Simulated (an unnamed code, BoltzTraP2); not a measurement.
**CsKCl2 (invented, alpha-NaFeO2 type): deformation potentials from strained cells**

Aim: how do the band edges of CsKCl2 (invented, alpha-NaFeO2 type) move and split under small strains? The cell was relaxed beforehand at this level; its volume lies 11.7 % under that of the starting entry.

Program: the unnamed code. Level of theory: DFT LDA, scalar-relativistic, plane waves, PAW. Results are calculated unless marked as measured.

### Step 1. The structure

It takes space group R-3m (No. 166, trigonal). Conventional cell: a = 4.494 Å, b = 4.494 Å, c = 22.477 Å, α = 90.00°, β = 90.00°, γ = 120.00°. K has 6 Cl at 3.08 Å nearest. Nearest to Cs lie 6 Cl at 3.33 Å. Nearest to Cl lie 3 K at 3.08 Å and 3 Cs at 3.33 Å. Farther neighbours and most contacts between anions are not listed.

### Step 2. Tighter thresholds

The runs that follow take small differences, which need a base closer to rest than an ordinary relaxation gives.

Contents of input.yaml:

```yaml
crystal:
  lattice:
    - [2.2470409232, 1.2973296819, 7.4922488773]
    - [-2.2470409232, 1.2973296819, 7.4922488773]
    - [0.0, -2.5946593638, 7.4922488773]
  atoms:
    - { symbol: K, position: [1.0, 0.0, 0.0] }
    - { symbol: Cs, position: [0.5, 0.5, 0.5] }
    - { symbol: Cl, position: [0.2597428725, 0.2597428725, 0.2597428725] }
    - { symbol: Cl, position: [0.7402571275, 0.7402571275, 0.7402571275] }
kpoints:
  mp_grid: { grid: [6, 6, 6] }
hamiltonian:
  xc: lda
scf:
  occupations: { method: fixed }
output:
  forces: true
  stress: true
  eigenvalues: true
relax:
  adjacent_minimum: "off"
  f_tol: 0.001
  max_steps: 60
  cell: { stress_tol: 0.01 }
```

The run is started by

```sh
$ dft run input.yaml --threads 2 --pin off --max-ram 5120MiB --backend cpu --events-out ev --progress --plain --runs-dir out
```

Numbers of over 12 decimals in the logs are rounded to 6 here.

The program printed:

```text
[...]
cell:  # Å, volume = 131.0463 Å³
    - [2.247041, 1.297330, 7.4922488773]
    - [-2.247041, 1.297330, 7.4922488773]
    - [0.0, -2.594659, 7.4922488773]
  atoms:
    - { symbol: K, position: [1.0, -1.1102230246251565e-16, -5.551115123125783e-17] }
    - { symbol: Cs, position: [0.5, 0.5, 0.5] }
    - { symbol: Cl, position: [0.2597428725, 0.2597428725, 0.259743] }
    - { symbol: Cl, position: [0.7402571275, 0.7402571275, 0.7402571275] }
[key lines of the parts left out:]
SCF converged after 6 iterations
Free energy (F): -9097.167295 eV
Fermi energy:    1.704264 eV
P = ⅓ Tr σ = 0.0005 GPa (0.005 kbar)
```

Wall time 4.1 s (2 threads of Intel Xeon Platinum 8488C (Sapphire Rapids), shared host); peak memory 0.44 GiB.

Little changed from the start: no atom moved by 0.005 Å and no cell edge by 0.1 %.

This step gave:

| Quantity | Value |
| --- | --- |
| free energy | -9097.1673 eV |
| pressure | 4.53e-4 GPa |
| energy per atom | -2274.2918 eV |
| volume per atom | 32.76 Å³ |
| VBM k | 0, 0, 0 |
| CBM k | 0, 0, 0 |
| gap on the ground-state mesh | 4.862 eV |
| direct gap on the ground-state mesh | 4.862 eV |

### Step 3. Effective masses

Central differences along 13 directions give the curvature at each extremum. Two step lengths are used, which the caption names.

input.yaml, the sections that differ from step 2:

```yaml
scf:
  occupations: { method: gaussian, width: 0.01 }
  n_extra_bands: 10
output:
  eigenvalues: true
  eigenstates:
    kpoints:
      - [0.0, 0.0, 0.0]
      - [0.002861021, -0.002861021, 0.0]
      - [0.001651811, 0.001651811, -0.003303623]
      - [0.009539428, 0.009539428, 0.009539428]
      - [0.003191055, -0.000855041, -0.002336014]
      - [0.000855041, -0.003191055, 0.002336014]
      - [0.008768442, 0.004722346, 0.006745394]
      - [-0.004722346, -0.008768442, -0.006745394]
      [... 204 more points cut here ...]
checkpoint:
  read: start.run
  write: ck
  compress: false
  write_wavefunctions: false
  write_every: 100000
# crystal, kpoints, hamiltonian: as in step 2
# relax: removed
```

The program printed:

```text
[...]
Crystal: 4 atoms, lattice volume = 131.046 Å³
Basis set: ecut = 420 eV, 2557 PW (Γ), FFT grids on a1−a3, a2−a3, a3
Bands: 26, of which v1, the nominal top of the filled ones, is band 16 counted from 1 (15 counted from 0)
Symmetry: 12 space group operations
[...]
k-points: 32 of 216
[...]
--- Band table (eV; the first three rows and the last of 32) ---
  k-point 0: bands = [... 12 lower, 1.1918, 1.6426, 1.6426, 1.7043, 6.5664, 8.2198, 8.9829, 8.9829, ... 6 higher]
  k-point 1: bands = [... 12 lower, 1.2908, 1.3054, 1.5950, 1.6108, 7.1921, 8.2472, 8.7056, 9.3966, ... 6 higher]
  k-point 2: bands = [... 12 lower, 1.2449, 1.3521, 1.5167, 1.5537, 7.6315, 8.4092, 9.0846, 9.5143, ... 6 higher]
  k-point 31: bands = [... 12 lower, 1.3765, 1.3765, 1.4393, 1.4393, 7.5525, 8.1692, 8.1765, 9.3820, ... 6 higher]
[key lines of the parts left out:]
SCF converged after 3 iterations
Free energy (F): -9097.167295 eV
Fermi energy:    4.135351 eV
```

Elapsed: 8.6 s, on 2 threads; peak memory 0.64 GiB.

This step gave:

```yaml
gap: 4.862 eV
least_direct_gap_at_the_extrema: 4.862 eV
```

Principal masses from central differences at 0.008 and 0.03 1/Å; none where several bands meet, where no mass tensor could be fitted or where the gap at the point is too small for a parabola. Band extrema:

| band | point | k1 | k2 | k3 | valleys in the zone | degeneracy | E - E_VBM (eV) | direct gap there (eV) | m1 (m_e) | m2 (m_e) | m3 (m_e) | DOS mass of one valley (m_e) | conductivity mass (m_e) | non-parabolicity (1/eV) |
| --- | --- | --- | --- | --- | --- | --- | --- | --- | --- | --- | --- | --- | --- | --- |
| conduction | Γ | 0 | 0 | 0 | 1 | 1 | 4.862 | 4.862 | 0.385 | 0.385 | 0.407 | 0.392 | 0.392 | - |
| conduction | F | 0 | -0.5 | -0.5 | 3 | 1 | 5.234 | 5.33 | 0.441 | 0.577 | 1.31 | 0.693 | 0.629 | - |
| valence | Γ | 0 | 0 | 0 | 1 | 1 | 0 | 4.862 | 0.786 | 2.02 | 2.02 | 1.47 | 1.33 | - |
| valence | (0.25,0.25,0.55) | 0.2477 | 0.2477 | -0.4482 | 6 | 1 | -0.056 | 5.76 | 1.34 | 3.74 | 4.17 | 2.76 | 2.4 | - |

The refined gap is 4.862 eV, within a few meV of the value on the ground-state mesh. Spin–orbit coupling is left out, and with these heavy atoms it can move the edges and change the masses.

### Step 4. Strained cell: uniform, +0.5 %

Uniform scaling of the cell gives the volume potentials and the stiffness against it.

The cell differs from the one that the last finished run ended in (a 7.929 → 7.968 Å, b 7.929 → 7.968 Å, c 7.929 → 7.968 Å).

Contents of input.yaml:

```yaml
crystal:
  lattice:
    - [2.2582761278, 1.3038163303, 7.5297101217]
    - [-2.2582761278, 1.3038163303, 7.5297101217]
    - [0.0, -2.6076326606, 7.5297101217]
  atoms:
    - { symbol: K, position: [1.0, 0.0, 0.0] }
    - { symbol: Cs, position: [0.5, 0.5, 0.5] }
    - { symbol: Cl, position: [0.2597428725, 0.2597428725, 0.2597428725] }
    - { symbol: Cl, position: [0.7402571275, 0.7402571275, 0.7402571275] }
kpoints:
  mp_grid: { grid: [6, 6, 6] }
hamiltonian:
  xc: lda
scf:
  occupations: { method: gaussian, width: 0.01 }
  n_extra_bands: 7
output:
  forces: true
  stress: true
  eigenvalues: true
  eigenstates:
    kpoints:
      - [0.0, 0.0, 0.0]
      - [0.0, 0.5, 0.5]
      - [0.5, 0.0, 0.5]
      - [0.5, 0.5, 0.0]
      - [0.0, 0.0, 0.0]
  write_potential: true
  volumetric_format: npy
relax:
  adjacent_minimum: "off"
  f_tol: 0.002
  max_steps: 30
```

The program printed:

```text
[...]
--- Relaxed structure (2 steps of the walk, 2 accepted, 0 SCFs on fresh bases) ---
  F+E_penalty+E_count = -9097.16538813 eV   max|allowed force component| = 1.481e-3 eV/Å
  atoms:
    - { symbol: K, position: [1.0, 0.0, -5.551115123125783e-17] }
    - { symbol: Cs, position: [0.5, 0.5, 0.5] }
    - { symbol: Cl, position: [0.259589, 0.259589, 0.259589] }
    - { symbol: Cl, position: [0.740411, 0.740411, 0.740411] }
[key lines of the parts left out:]
SCF converged after 4 iterations
Free energy (F): -9097.165388 eV
Fermi energy:    3.992878 eV
P = ⅓ Tr σ = -0.3057 GPa (-3.057 kbar)
```

Run time: 4.3 s. Hardware: 2 threads; peak memory 0.48 GiB; 8.2 s of CPU time.

Hardly anything moved in the relaxation; the energy changed by under 0.2 meV an atom.

From the run's Fermi level; bands 1 to 16 are filled. Levels at the listed points:

```
 k1   k2   k3  band 14 (eV)  band 15 (eV)  band 16 (eV)  band 17 (eV)  band 18 (eV)  band 19 (eV)
  0    0    0        -2.466        -2.466        -2.409         2.409         4.101         4.869
  0  0.5  0.5        -2.761        -2.578        -2.506         2.849         5.248         5.259
0.5    0  0.5        -2.761        -2.578        -2.506         2.849         5.248         5.259
0.5  0.5    0        -2.761        -2.578        -2.506         2.849         5.248         5.259
  0    0    0        -2.466        -2.466        -2.409         2.409         4.101         4.869
```

The pressure is -0.31 GPa.

### Step 5. Strained cell: uniform, -0.5 %

The opposite sign, so that central differences cancel the even orders.

The cell differs from the one that the last finished run ended in (a 7.968 → 7.889 Å, b 7.968 → 7.889 Å, c 7.968 → 7.889 Å).

Changes to input.yaml since step 4:

```diff
@@ -2,5 +2,5 @@
   lattice:
-    - [2.2582761278, 1.3038163303, 7.5297101217]
-    - [-2.2582761278, 1.3038163303, 7.5297101217]
-    - [0.0, -2.6076326606, 7.5297101217]
+    - [2.2358057186, 1.2908430335, 7.4547876329]
+    - [-2.2358057186, 1.2908430335, 7.4547876329]
+    - [0.0, -2.581686067, 7.4547876329]
   atoms:
```

The program printed:

```text
[...]
Crystal: 4 atoms, lattice volume = 129.090 Å³
Basis set: ecut = 420 eV, 2539 PW (Γ), FFT grids on a1−a2, a2, −a2+a3
Bands: 23, of which v1, the nominal top of the filled ones, is band 16 counted from 1 (15 counted from 0)
Symmetry: 12 space group operations
[...]
k-points: 32 of 216
[...]
--- Relaxed structure (2 steps of the walk, 2 accepted, 0 SCFs on fresh bases) ---
  F+E_penalty+E_count = -9097.16530096 eV   max|allowed force component| = 6.876e-4 eV/Å
  atoms:
    - { symbol: K, position: [1.000000, -1.1102230246251565e-16, -5.551115123125783e-17] }
    - { symbol: Cs, position: [0.500000, 0.500000, 0.500000] }
    - { symbol: Cl, position: [0.259911, 0.259911, 0.259911] }
    - { symbol: Cl, position: [0.740089, 0.740089, 0.740089] }
[key lines of the parts left out:]
SCF converged after 4 iterations
Free energy (F): -9097.165301 eV
Fermi energy:    4.281433 eV
P = ⅓ Tr σ = 0.3320 GPa (3.320 kbar)
```

The job ended after 4 s (2 threads; peak memory 0.48 GiB).

No atom moved by 0.005 Å in the relaxation.

From the run's Fermi level; bands 1 to 16 are filled. Levels at the listed points:

| k1 | k2 | k3 | band 14 (eV) | band 15 (eV) | band 16 (eV) | band 17 (eV) | band 18 (eV) | band 19 (eV) |
| --- | --- | --- | --- | --- | --- | --- | --- | --- |
| 0 | 0 | 0 | -2.52 | -2.52 | -2.453 | 2.453 | 4.066 | 4.825 |
| 0 | 0.5 | 0.5 | -2.805 | -2.63 | -2.548 | 2.755 | 5.281 | 5.31 |
| 0.5 | 0 | 0.5 | -2.805 | -2.63 | -2.548 | 2.755 | 5.281 | 5.31 |
| 0.5 | 0.5 | 0 | -2.805 | -2.63 | -2.548 | 2.755 | 5.281 | 5.31 |
| 0 | 0 | 0 | -2.52 | -2.52 | -2.453 | 2.453 | 4.066 | 4.825 |

The pressure is 0.33 GPa.

### Step 6. Strained cell: along x, +0.5 %

A stretch along x gives the potentials and stresses for that axis.

The cell differs from the one that the last finished run ended in (a 7.889 → 7.932 Å, b 7.889 → 7.932 Å, c 7.889 → 7.929 Å).

Changes to input.yaml since step 5:

```diff
@@ -2,5 +2,5 @@
   lattice:
-    - [2.2358057186, 1.2908430335, 7.4547876329]
-    - [-2.2358057186, 1.2908430335, 7.4547876329]
-    - [0.0, -2.581686067, 7.4547876329]
+    - [2.2582761278, 1.2973296819, 7.4922488773]
+    - [-2.2582761278, 1.2973296819, 7.4922488773]
+    - [0.0, -2.5946593638, 7.4922488773]
   atoms:
```

The program printed:

```text
[...]
Crystal: 4 atoms, lattice volume = 131.702 Å³
Basis set: ecut = 420 eV, 2561 PW (Γ), FFT grids on a1−a2, a2, −a2+a3
Bands: 23, of which v1, the nominal top of the filled ones, is band 16 counted from 1 (15 counted from 0)
Symmetry: 4 space group operations
[...]
k-points: 68 of 216
[...]
--- Relaxed structure (2 steps of the walk, 2 accepted, 0 SCFs on fresh bases) ---
  F+E_penalty+E_count = -9097.16697475 eV   max|allowed force component| = 7.590e-4 eV/Å
  atoms:
    - { symbol: K, position: [1.0, -5.551115123125783e-17, 0.0] }
    - { symbol: Cs, position: [0.5, 0.5, 0.5] }
    - { symbol: Cl, position: [0.259650, 0.259650, 0.259833] }
    - { symbol: Cl, position: [0.740350, 0.740350, 0.740167] }
[key lines of the parts left out:]
SCF converged after 4 iterations
Free energy (F): -9097.166975 eV
Fermi energy:    4.088712 eV
P = ⅓ Tr σ = -0.1015 GPa (-1.015 kbar)
```

Elapsed: 7.6 s, on 2 threads; peak memory 0.55 GiB.

No atom moved by 0.005 Å in the relaxation.

From the run's Fermi level; bands 1 to 16 are filled. Levels at the listed points:

| k1 | k2 | k3 | band 14 (eV) | band 15 (eV) | band 16 (eV) | band 17 (eV) | band 18 (eV) | band 19 (eV) |
| --- | --- | --- | --- | --- | --- | --- | --- | --- |
| 0 | 0 | 0 | -2.49 | -2.483 | -2.423 | 2.423 | 4.099 | 4.826 |
| 0 | 0.5 | 0.5 | -2.779 | -2.595 | -2.519 | 2.82 | 5.259 | 5.274 |
| 0.5 | 0 | 0.5 | -2.779 | -2.595 | -2.519 | 2.82 | 5.259 | 5.274 |
| 0.5 | 0.5 | 0 | -2.771 | -2.603 | -2.521 | 2.817 | 5.257 | 5.276 |
| 0 | 0 | 0 | -2.49 | -2.483 | -2.423 | 2.423 | 4.099 | 4.826 |

### Step 7. Strained cell: along x, -0.5 %

The opposite sign, so that central differences cancel the even orders.

The cell differs from the one that the last finished run ended in (γ 33.1 → 32.8°; other edges change by under 0.2 %).

Changes to input.yaml since step 6:

```diff
@@ -2,4 +2,4 @@
   lattice:
-    - [2.2582761278, 1.2973296819, 7.4922488773]
-    - [-2.2582761278, 1.2973296819, 7.4922488773]
+    - [2.2358057186, 1.2973296819, 7.4922488773]
+    - [-2.2358057186, 1.2973296819, 7.4922488773]
     - [0.0, -2.5946593638, 7.4922488773]
```

The program printed:

```text
[...]
Crystal: 4 atoms, lattice volume = 130.391 Å³
Basis set: ecut = 420 eV, 2553 PW (Γ), FFT grids on a1−a2, a2, −a2+a3
Bands: 23, of which v1, the nominal top of the filled ones, is band 16 counted from 1 (15 counted from 0)
Symmetry: 4 space group operations
[...]
k-points: 68 of 216
[...]
--- Relaxed structure (2 steps of the walk, 2 accepted, 0 SCFs on fresh bases) ---
  F+E_penalty+E_count = -9097.16696293 eV   max|allowed force component| = 6.844e-4 eV/Å
  atoms:
    - { symbol: K, position: [1.000000, 0.0, -5.551115123125783e-17] }
    - { symbol: Cs, position: [0.500000, 0.500000, 0.500000] }
    - { symbol: Cl, position: [0.259836, 0.259836, 0.259660] }
    - { symbol: Cl, position: [0.740164, 0.740164, 0.740340] }
[key lines of the parts left out:]
SCF converged after 4 iterations
Free energy (F): -9097.166963 eV
Fermi energy:    4.182556 eV
P = ⅓ Tr σ = 0.1057 GPa (1.057 kbar)
```

Wall time 7.9 s (2 threads); peak memory 0.54 GiB.

No atom moved by 0.005 Å in the relaxation.

From the run's Fermi level; bands 1 to 16 are filled. Levels at the listed points:

```csv
k1,k2,k3,band 14 (eV),band 15 (eV),band 16 (eV),band 17 (eV),band 18 (eV),band 19 (eV)
0,0,0,-2.503,-2.495,-2.439,2.439,4.07,4.823
0,0.5,0.5,-2.787,-2.612,-2.535,2.786,5.271,5.296
0.5,0,0.5,-2.787,-2.612,-2.535,2.786,5.271,5.296
0.5,0.5,0,-2.795,-2.605,-2.533,2.789,5.273,5.294
0,0,0,-2.503,-2.495,-2.439,2.439,4.07,4.823
```

### Step 8. Strained cell: along z, +0.5 %

A stretch along z gives the potentials and stresses for that axis.

The cell differs from the one that the last finished run ended in (a 7.926 → 7.964 Å, b 7.926 → 7.964 Å, c 7.929 → 7.964 Å).

Changes to input.yaml since step 7:

```diff
@@ -2,5 +2,5 @@
   lattice:
-    - [2.2358057186, 1.2973296819, 7.4922488773]
-    - [-2.2358057186, 1.2973296819, 7.4922488773]
-    - [0.0, -2.5946593638, 7.4922488773]
+    - [2.2470409232, 1.2973296819, 7.5297101217]
+    - [-2.2470409232, 1.2973296819, 7.5297101217]
+    - [0.0, -2.5946593638, 7.5297101217]
   atoms:
```

The program printed:

```text
[...]
Crystal: 4 atoms, lattice volume = 131.702 Å³
Basis set: ecut = 420 eV, 2569 PW (Γ), FFT grids on a1−a2, a2, −a2+a3
Bands: 23, of which v1, the nominal top of the filled ones, is band 16 counted from 1 (15 counted from 0)
Symmetry: 12 space group operations
[...]
k-points: 32 of 216
[...]
--- Relaxed structure (2 steps of the walk, 2 accepted, 0 SCFs on fresh bases) ---
  F+E_penalty+E_count = -9097.16698932 eV   max|allowed force component| = 7.200e-4 eV/Å
  atoms:
    - { symbol: K, position: [1.000000, -5.551115123125783e-17, 0.0] }
    - { symbol: Cs, position: [0.500000, 0.500000, 0.500000] }
    - { symbol: Cl, position: [0.259651, 0.259651, 0.259651] }
    - { symbol: Cl, position: [0.740349, 0.740349, 0.740349] }
[key lines of the parts left out:]
SCF converged after 4 iterations
Free energy (F): -9097.166989 eV
Fermi energy:    4.085203 eV
P = ⅓ Tr σ = -0.1096 GPa (-1.096 kbar)
```

The job ended after 4.3 s (2 threads; peak memory 0.48 GiB; 8.3 s of CPU time).

[end of part 1 of 2]

[Launcher and loader lines and one remark on files are left out of these logs.]

[Logs are printed without paths, hosts, clocks, repeated set-up lines and the standing remarks that a program may print on its own settings, such as how far it seeks lower states.]

[Hosts, paths, dates, database ids (printed as entryN), source tags and the programs' standing remarks are cut or masked in the printed files.]
